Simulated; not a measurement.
# Binding across the interface in h-BN/1T-TaS2 heterobilayer (59 atoms), part 2 of 3

Aim: the interaction energy between the two parts of h-BN/1T-TaS2 heterobilayer (59 atoms) and its distance dependence.

Kohn-Sham DFT, PBE+D3(BJ), PAW (set soft_2), plane waves.

The cell: 16 B, 16 N, 9 Ta and 18 S. Spin–orbit coupling is left out.

So far. Step 2 (Single point at the start): The r.m.s. force at the start is 0.32 eV/Å. Step 3 (Relaxation): The relaxation converged after 4 steps, 0.212 eV below its start, with a largest force component of 0.015 eV/Å.

## 4. Single point at the relaxed geometry

The electronic structure is read at the final geometry, in a run of its own.

The input, input.yaml:

```yaml
crystal:
  lattice:
    - [10.048, 0.0, 0.0]
    - [-5.024, 8.70182, 0.0]
    - [0.0, 0.0, 18.37]
  atoms:
    - { symbol: B, position: [0.0833, 0.16698, 0.32535] }
    - { symbol: "N", position: [0.16658, 0.08364, 0.3232] }
    - { symbol: B, position: [0.08328, 0.41698, 0.32774] }
    - { symbol: "N", position: [0.16662, 0.33361, 0.3261] }
    - { symbol: B, position: [0.08325, 0.66706, 0.32703] }
    - { symbol: "N", position: [0.16657, 0.58371, 0.32774] }
    [... 47 atom lines left out ...]
    - { symbol: Ta, position: [0.34723, 0.52202, 0.59012] }
    - { symbol: S, position: [0.45891, 0.74415, 0.50624] }
    - { symbol: S, position: [0.56978, 0.63314, 0.67397] }
    - { symbol: Ta, position: [0.34737, 0.85433, 0.58988] }
    - { symbol: S, position: [0.45912, 0.07775, 0.50688] }
    - { symbol: S, position: [0.56977, 0.96651, 0.67375] }
kpoints:
  mp_grid: { grid: [3, 3, 1] }
hamiltonian:
  xc: pbe
  dispersion: d3bj
scf:
  occupations: { method: gaussian, width: 0.05 }
output:
  forces: true
  populations: true
  dos:
    method: { smearing: { sigma: 0.08 } }
    de: 0.1
    projected:
      site_lists:
        B: [B]
        "N": ["N"]
        S: [S]
        Ta: [Ta]
        layer_1: [0, 1, 2, 3, 4, 5, 6, 7, 8, 9, 10, 11, 12, 13, 14, 15, 16, 17, 18, 19, 20, 21, 22, 23, 24, 25, 26, 27, 28, 29, 30, 31]
        layer_2: [32, 33, 34, 35, 36, 37, 38, 39, 40, 41, 42, 43, 44, 45, 46, 47, 48, 49, 50, 51, 52, 53, 54, 55, 56, 57, 58]
  eigenvalues: true
  write_density: true
  write_potential: true
  volumetric_format: npy
```

Started as:

```bash
dft run input.yaml --threads 8 --pin off --max-ram 15872MiB --backend cpu --events-out ev --progress --plain --runs-dir out
```

Numbers of over 12 decimals in the logs are rounded to 6 here.

The log of the run:

```text
[...]
Crystal: 59 atoms, lattice volume = 1606.197 Å³
Basis set: ecut = 420 eV, 31333 PW (Γ), exchange–correlation on 144×144×250 points (8 copies of the dense FFT grid, shifted against one another)
Bands: 236, of which v1, the nominal top of the filled ones, is band 177 counted from 1 (176 counted from 0)
Symmetry: 1 space group operations
[...]
k-points: 5 of 9 (time reversal used)
[...]
SCF iter   1: F=—  HF=-114346.147207 eV  |F-HF|=—  |Δ(HF+E_count)|=         —  Δρ=3.01e-3  dr2=8.79e-1  ethr=1.77e-3  ⟨swp⟩=7.6  Hψ=5734  notcnv=0  defer=143
[...]
SCF iter  10: F=-114346.056774 eV  HF=-114346.056774 eV  |F-HF|=1.67e-8  |Δ(HF+E_count)|=   5.41e-7  Δρ=1.41e-6  dr2=6.76e-8  ethr=2.83e-11  ⟨swp⟩=24.8  Hψ=11601  notcnv=0
SCF 1 converged in 10 iterations: F = -114346.056774 eV  dr2 = 6.76e-8
[...]
WARN: The output density's exchange-correlation potential varies sharply where the density is thin. Do not read a vacuum level from v_tot or v_xc, or from such a field of the output density. On a cell that repeats whose density bears no net charge and no dipole along the vacuum's axis use v_es (v_loc + v_h of the components); [...]
SCF converged after 10 iterations
Free energy (F): -114346.056774 eV
[...]
Internal energy: -114346.021020 eV  (E = F + TS)
E sigma→0 (E₀):  -114346.038897 eV
Entropy (-TS):   -0.035754 eV (-0.606 meV/atom)
Fermi energy:    1.891960 eV
[...]
--- Forces (eV/Å), atoms counted from 1 ---
  atom   1  B      0.00199878    -0.00604394    -0.00109076
  atom   2  N     -0.00158354     0.00676348     0.00453116
  atom   3  B     -0.00429945    -0.00000837     0.00504488
  atom   4  N     -0.00878225     0.00000527     0.00037663
  atom   5  B      0.00115209     0.00655101     0.00462101
  atom   6  N      0.01176718    -0.00404547     0.00029056
  atom   7  B      0.00393188    -0.00571415    -0.00022995
  atom   8  N     -0.01026251    -0.00622752     0.00254232
  atom   9  B     -0.00079694     0.00223884     0.00173380
  atom  10  N      0.00709018    -0.01149327     0.00558880
  atom  11  B      0.01004087     0.00201098    -0.00074604
  atom  12  N     -0.00076423     0.00137230     0.00805336
  atom  13  B     -0.00307630    -0.00608096     0.00043679
  atom  14  N     -0.00251259    -0.00191187     0.00323238
[...]
atom  58  S      0.00004095     0.00459701    -0.01603470
  atom  59  S     -0.00008866     0.00240816     0.00063745
  max |Σ_I F_I| component: 6.33e-5 eV/Å
--- Band table (eV; the first three rows and the last of 5) ---
[...]
--- Löwdin populations: 59 sites ---
  site symbol       q [e]
     0      B      2.5915
     1      N      5.3458
     2      B      2.5949
[...]
58      S      6.2051
  spilling = 0.008094 (of n_electrons = 353.000000)
```

It took 72 s on 8 threads of Arm Neoverse V1, shared host; peak memory 7.6 GiB.

The program notes that the exchange-correlation potential is rough where the density is thin.

The run gave:

```
free energy                             : -114346.0568 eV
free energy per atom                    : -1938.0688 eV/atom
SCF cycles                              : 10
r.m.s. force component                  : 0.00523 eV/Å
longest force                           : 0.01858 eV/Å
Fermi energy                            : 1.892 eV
levels partly filled by over 2 per cent : 6
spilling of the projection              : 0.008094
```

Löwdin charges by element (they lack the spilled electrons, 0.048 e an atom on average):

```tsv
element	coordination	atoms	mean charge (e)	spread	least	most
B	all	16	0.407	0.0015	0.405	0.411
N	all	16	-0.346	2.0e-4	-0.346	-0.346
S	all	18	-0.199	0.0056	-0.207	-0.189
Ta	all	9	0.606	0.0041	0.599	0.611
```

By region:

```tsv
region	atoms	mean length of the force (eV/Å)
layer 1	32	0.007
layer 2	27	0.009
```

Density of states as counts of states in windows of 1 eV (from the Fermi level), total and the larger projections:

```tsv
from (eV)	to (eV)	total	layer 2	layer 1	S p	Ta d	N p	B p
-10	-9	6.3	0.0	6.2	0.0	0.0	4.2	0.7
-9	-8	9.7	0.0	9.6	0.0	0.0	6.2	1.8
-8	-7	6.9	0.0	6.9	0.0	0.0	4.5	1.1
-7	-6	15.6	5.3	10.2	3.1	1.4	6.6	2.3
-6	-5	36.0	20.0	15.6	12.7	5.1	10.0	4.6
-5	-4	36.1	21.9	13.7	15.0	5.7	9.1	4.3
-4	-3	39.0	27.2	11.4	17.9	8.2	7.9	3.2
-3	-2	32.9	21.8	10.6	18.1	2.9	8.0	2.6
-2	-1	21.0	10.3	10.5	8.4	1.7	9.1	1.4
-1	0	8.8	8.0	0.5	2.9	5.0	0.5	0.0
0	1	13.5	13.0	0.1	3.8	9.1	0.0	0.0
1	2	14.7	14.2	0.1	4.2	9.9	0.0	0.0
2	3	15.9	15.5	0.1	1.8	13.0	0.0	0.0
3	4	18.7	13.7	3.1	4.7	8.3	0.3	2.8
```

The curve was stored every 0.10 eV, coarse against its broadening of 0.08 eV, so these counts are rough.

Between -26 and -10 eV lie 68 more states.

The stored curve holds about 280 of the 353 electrons; the rest, give or take the few that broadening carries across the Fermi level, lie in deeper levels below its range.

The levels nearest the highest filled one (over half full), pooled over k-points and spins:

```tsv
level less the highest filled one (eV)	occupation
-0.0011	2
-9.0e-4	2
-6.0e-4	2
-3.0e-4	2
-3.0e-4	2
0	2
0.225	0.761
0.225	0.757
0.225	0.754
0.225	0.743
0.225	0.743
0.226	0.741
```

Planar average of the electrostatic potential energy along the normal, with the Fermi level as zero, after a running mean with a triangular window 4 Å wide at its base:

```tsv
height (Å)	potential energy (eV)
0.0	5.04
0.6	5.03
1.0	5.02
1.6	5.01
2.1	5.00
2.6	4.98
3.1	4.91
3.7	4.43
4.1	2.97
4.7	-0.59
5.1	-3.58
5.7	-6.84
6.3	-6.67
6.8	-4.38
7.3	-1.25
7.8	0.20
8.4	-0.30
8.8	-2.46
9.4	-5.95
9.8	-8.14
10.4	-10.18
10.9	-10.68
11.5	-9.53
11.9	-7.79
12.5	-4.62
13.1	-1.02
13.5	1.25
14.1	3.45
14.5	4.45
15.1	4.98
15.6	5.06
16.2	5.08
16.6	5.07
17.2	5.06
17.6	5.05
18.2	5.04
```

Valence density in the ca plane at fractional y = 0.078, with atoms of N and S within 0.2 Å of it. It is the smooth field of the valence electrons, not physical close to the nuclei.

Values in e/Å³, 13 rows by 16 columns, each cell a mean:
```
0.0 0.0 0.0 0.0 0.6 2.0 0.1 0.1 0.2 0.5 0.5 0.2 0.0 0.0 0.0 0.0
0.0 0.0 0.0 0.0 0.5 2.0 0.1 0.3 0.7 0.3 0.2 0.1 0.0 0.0 0.0 0.0
0.0 0.0 0.0 0.0 0.2 0.5 0.1 0.7 0.8 0.3 0.1 0.0 0.0 0.0 0.0 0.0
0.0 0.0 0.0 0.0 0.4 1.5 0.1 0.4 0.8 0.3 0.2 0.1 0.0 0.0 0.0 0.0
0.0 0.0 0.0 0.0 0.7 2.4 0.1 0.1 0.2 0.5 0.5 0.2 0.0 0.0 0.0 0.0
0.0 0.0 0.0 0.0 0.2 0.6 0.1 0.2 0.5 0.3 0.4 0.2 0.0 0.0 0.0 0.0
0.0 0.0 0.0 0.0 0.3 1.0 0.1 0.6 0.8 0.3 0.1 0.0 0.0 0.0 0.0 0.0
0.0 0.0 0.0 0.0 0.9 2.5 0.1 0.6 0.9 0.3 0.1 0.0 0.0 0.0 0.0 0.0
0.0 0.0 0.0 0.0 0.3 0.9 0.1 0.1 0.3 0.4 0.4 0.2 0.0 0.0 0.0 0.0
0.0 0.0 0.0 0.0 0.2 0.6 0.1 0.1 0.3 0.4 0.5 0.2 0.0 0.0 0.0 0.0
0.0 0.0 0.0 0.0 0.8 2.3 0.1 0.5 0.8 0.3 0.2 0.1 0.0 0.0 0.0 0.0
0.0 0.0 0.0 0.0 0.5 1.4 0.1 0.7 0.8 0.3 0.1 0.0 0.0 0.0 0.0 0.0
0.0 0.0 0.0 0.0 0.2 0.5 0.1 0.3 0.6 0.3 0.3 0.1 0.0 0.0 0.0 0.0
```
Columns run along c (18.4 Å), rows up along a (10.0 Å). Atoms in or near the plane, at fractional coordinates: N at (0.32, 0.17), N at (0.32, 0.42), N at (0.33, 0.67), N at (0.33, 0.92), S at (0.51, 0.79), S at (0.51, 0.13), S at (0.51, 0.46).

Electrostatic potential energy in the ca plane at fractional y = 0.078, with atoms of N and S within 0.2 Å of it. With pseudopotentials it is smooth inside the atoms' cores, unlike the true potential.

Values in eV, 13 rows by 16 columns, each cell a mean:
```
  7   7   7   7   0 -21   6   6   1 -12  -4   3   7   7   7   7
  7   7   7   7   0 -20   6  -1 -11  -2   2   5   7   7   7   7
  7   7   7   7   4  -2   5 -15 -27   2   5   6   7   7   7   7
  7   7   7   7   2 -14   6  -4 -15  -1   3   5   7   7   7   7
  7   7   7   7  -2 -26   6   6   1 -11  -3   3   7   7   7   7
  7   7   7   7   3  -3   6   3  -3  -6   0   4   7   7   7   7
  7   7   7   7   2  -7   6 -12 -25   1   5   6   7   7   7   7
  7   7   7   7  -5 -26   6 -10 -23   1   4   6   7   7   7   7
  7   7   7   7   2  -7   6   5  -1  -8  -1   4   7   7   7   7
  7   7   7   7   3  -3   6   5   0 -10  -2   3   7   7   7   7
  7   7   7   7  -4 -24   6  -7 -19   0   4   6   7   7   7   7
  7   7   7   7   1 -13   6 -14 -26   1   5   6   7   7   7   7
  7   7   7   7   3  -2   6   1  -6  -4   1   5   7   7   7   7
```
Columns run along c (18.4 Å; values clipped at the 3rd and 97th percentile), rows up along a (10.0 Å). Atoms in or near the plane, at fractional coordinates: N at (0.32, 0.17), N at (0.32, 0.42), N at (0.33, 0.67), N at (0.33, 0.92), S at (0.51, 0.79), S at (0.51, 0.13), S at (0.51, 0.46).

Levels near the Fermi energy are neither full nor empty under the smearing, so no gap is quoted. Mean Löwdin charges: B +0.41, N -0.35, S -0.20, Ta +0.61 e (they miss 0.81 % of the electrons, so they add up to more than the cell's charge). Within 0.4 eV of the Fermi level the largest share is Ta d (70 % of the projected weight). The potential slopes across the vacuum by 0.018 eV/Å: the slab bears a dipole, and with periodic images along the normal there is no flat vacuum level to read.

## 5. The lower part alone

The lower part (layer 1) is solved alone, atoms held, in the same cell.

The input, input.yaml:

```yaml
crystal:
  lattice:
    - [10.048, 0.0, 0.0]
    - [-5.024, 8.70182, 0.0]
    - [0.0, 0.0, 18.37]
  atoms:
    - { symbol: B, position: [0.0833, 0.16698, 0.32535] }
    - { symbol: "N", position: [0.16658, 0.08364, 0.3232] }
    - { symbol: B, position: [0.08328, 0.41698, 0.32774] }
    - { symbol: "N", position: [0.16662, 0.33361, 0.3261] }
    - { symbol: B, position: [0.08325, 0.66706, 0.32703] }
    - { symbol: "N", position: [0.16657, 0.58371, 0.32774] }
    [... 20 atom lines left out ...]
    - { symbol: B, position: [0.83316, 0.41695, 0.32786] }
    - { symbol: "N", position: [0.91657, 0.33363, 0.32818] }
    - { symbol: B, position: [0.83325, 0.66698, 0.32742] }
    - { symbol: "N", position: [0.91656, 0.58367, 0.32775] }
    - { symbol: B, position: [0.83329, 0.917, 0.32726] }
    - { symbol: "N", position: [0.91663, 0.83367, 0.32631] }
kpoints:
  mp_grid: { grid: [3, 3, 1] }
hamiltonian:
  xc: pbe
  dispersion: d3bj
scf:
  occupations: { method: gaussian, width: 0.05 }
output:
  forces: true
  eigenvalues: true
  write_density: true
  write_potential: true
  volumetric_format: npy
```

The log of the run:

```text
[...]
Crystal: 32 atoms, lattice volume = 1606.197 Å³
Basis set: ecut = 420 eV, 31333 PW (Γ), exchange–correlation on 144×144×250 points (8 copies of the dense FFT grid, shifted against one another)
Bands: 96, of which v1, the nominal top of the filled ones, is band 64 counted from 1 (63 counted from 0)
Symmetry: 1 space group operations
[...]
k-points: 5 of 9 (time reversal used)
[...]
SCF iter   1: F=—  HF=-8681.277389 eV  |F-HF|=—  |Δ(HF+E_count)|=         —  Δρ=1.85e-3  dr2=2.36e-2  ethr=1.77e-3  ⟨swp⟩=15.8  Hψ=3875  notcnv=0  defer=38
[...]
SCF iter   7: F=-8681.291743 eV  HF=-8681.291743 eV  |F-HF|=1.51e-7  |Δ(HF+E_count)|=   7.38e-8  Δρ=1.86e-6  dr2=2.35e-8  ethr=7.81e-11  ⟨swp⟩=24.8  Hψ=4805  notcnv=0
SCF iter   8: F=-8681.291743 eV  HF=-8681.291743 eV  |F-HF|=2.60e-9  |Δ(HF+E_count)|=   1.53e-7  Δρ=2.08e-7  dr2=8.40e-10  ethr=1.84e-11  ⟨swp⟩=11.6  Hψ=3339  notcnv=0
SCF 1 converged in 8 iterations: F = -8681.291743 eV  dr2 = 8.40e-10
[...]
SCF converged after 8 iterations
an eigenvalue changed by more than its tolerance at an iteration that met the thresholds in force, so the SCF went on 1 time: the last check found none over its tolerance
Free energy (F): -8681.291743 eV
[...]
Internal energy: -8681.291743 eV  (E = F + TS)
E sigma→0 (E₀):  -8681.291743 eV
Fermi energy:    -1.584485 eV
[...]
Σ components = -8681.291743   (vs F -8681.291743, Δ=0.00e0)
--- Forces (eV/Å), atoms counted from 1 ---
  atom   1  B     -0.00285931    -0.00431028    -0.02128610
  atom   2  N     -0.01779396     0.00486601     0.07211462
  atom   3  B     -0.00665490     0.00091235    -0.04758297
  atom   4  N     -0.03147290     0.01697289     0.03710737
[...]
atom  32  N     -0.01364156    -0.00796732     0.03208648
  max |Σ_I F_I| component: 1.40e-4 eV/Å
--- Band table (eV; the first three rows and the last of 5) ---
[...]
```

Run time: 26 s. Hardware: 8 threads; peak memory 3.5 GiB.

## 6. The upper part alone

The upper part (layer 2) is solved alone in the same way.

input.yaml, the sections that differ from step 5:

```yaml
crystal:
  lattice:
    - [10.048, 0.0, 0.0]
    - [-5.024, 8.70182, 0.0]
    - [0.0, 0.0, 18.37]
  atoms:
    - { symbol: Ta, position: [0.68221, 0.18944, 0.5902] }
    - { symbol: S, position: [0.79248, 0.41134, 0.50655] }
    - { symbol: S, position: [0.90338, 0.29997, 0.67439] }
    - { symbol: Ta, position: [0.68114, 0.52259, 0.59001] }
    - { symbol: S, position: [0.79192, 0.74429, 0.50614] }
    - { symbol: S, position: [0.90329, 0.63336, 0.67393] }
    [... 15 atom lines left out ...]
    - { symbol: Ta, position: [0.34723, 0.52202, 0.59012] }
    - { symbol: S, position: [0.45891, 0.74415, 0.50624] }
    - { symbol: S, position: [0.56978, 0.63314, 0.67397] }
    - { symbol: Ta, position: [0.34737, 0.85433, 0.58988] }
    - { symbol: S, position: [0.45912, 0.07775, 0.50688] }
    - { symbol: S, position: [0.56977, 0.96651, 0.67375] }
# kpoints, hamiltonian, scf, output: as in step 5
```

The log of the run:

```text
[...]
Crystal: 27 atoms, lattice volume = 1606.197 Å³
Basis set: ecut = 420 eV, 31333 PW (Γ), exchange–correlation on 144×144×250 points (8 copies of the dense FFT grid, shifted against one another)
Bands: 140, of which v1, the nominal top of the filled ones, is band 113 counted from 1 (112 counted from 0)
Symmetry: 1 space group operations
[...]
k-points: 5 of 9 (time reversal used)
[...]
SCF iter   1: F=—  HF=-105663.034578 eV  |F-HF|=—  |Δ(HF+E_count)|=         —  Δρ=1.16e-3  dr2=3.23e-2  ethr=1.77e-3  ⟨swp⟩=7.2  Hψ=3027  notcnv=0  defer=44
[...]
SCF iter   7: F=—  HF=-105663.032552 eV  |F-HF|=—  |Δ(HF+E_count)|=   6.09e-7  Δρ=2.36e-6  dr2=1.99e-7  ethr=5.66e-10  ⟨swp⟩=2.2  Hψ=995  notcnv=0  defer=70
SCF iter   8: F=-105663.032552 eV  HF=-105663.032552 eV  |F-HF|=1.01e-8  |Δ(HF+E_count)|=   6.20e-8  Δρ=8.51e-7  dr2=2.95e-8  ethr=4.44e-11  ⟨swp⟩=21.8  Hψ=6412  notcnv=0
SCF 1 converged in 8 iterations: F = -105663.032552 eV  dr2 = 2.95e-8
[...]
SCF converged after 8 iterations
Free energy (F): -105663.032552 eV
[...]
Internal energy: -105662.996798 eV  (E = F + TS)
E sigma→0 (E₀):  -105663.014675 eV
Entropy (-TS):   -0.035755 eV (-1.324 meV/atom)
Fermi energy:    -0.088292 eV
[...]
Σ components = -105663.032552   (vs F -105663.032552, Δ=0.00e0)
--- Forces (eV/Å), atoms counted from 1 ---
  atom   1  Ta    -0.00162514     0.00690743     0.05104089
  atom   2  S     -0.00790822    -0.00868235    -0.05029656
  atom   3  S     -0.00034585     0.00093903    -0.00275453
  atom   4  Ta     0.00045940    -0.00202870     0.06771133
[...]
atom  27  S      0.00115944     0.00239040    -0.00020884
  max |Σ_I F_I| component: 1.37e-5 eV/Å
--- Band table (eV; the first three rows and the last of 5) ---
[...]
```

Wall time 28 s (8 threads); peak memory 4.7 GiB; 3.6 min of CPU time.

The whole (-114346.057 eV) less the lower (-8681.292 eV) and the upper part (-105663.033 eV) leaves -1.732 eV.

(Part 2 of 3 ends here.)

[Logs are printed without paths, hosts, clocks, repeated set-up lines and the standing remarks that a program may print on its own settings, such as how far it seeks lower states.]

[Hosts, paths, dates, database ids (printed as entryN), source tags and the programs' standing remarks are cut or masked in the printed files.]
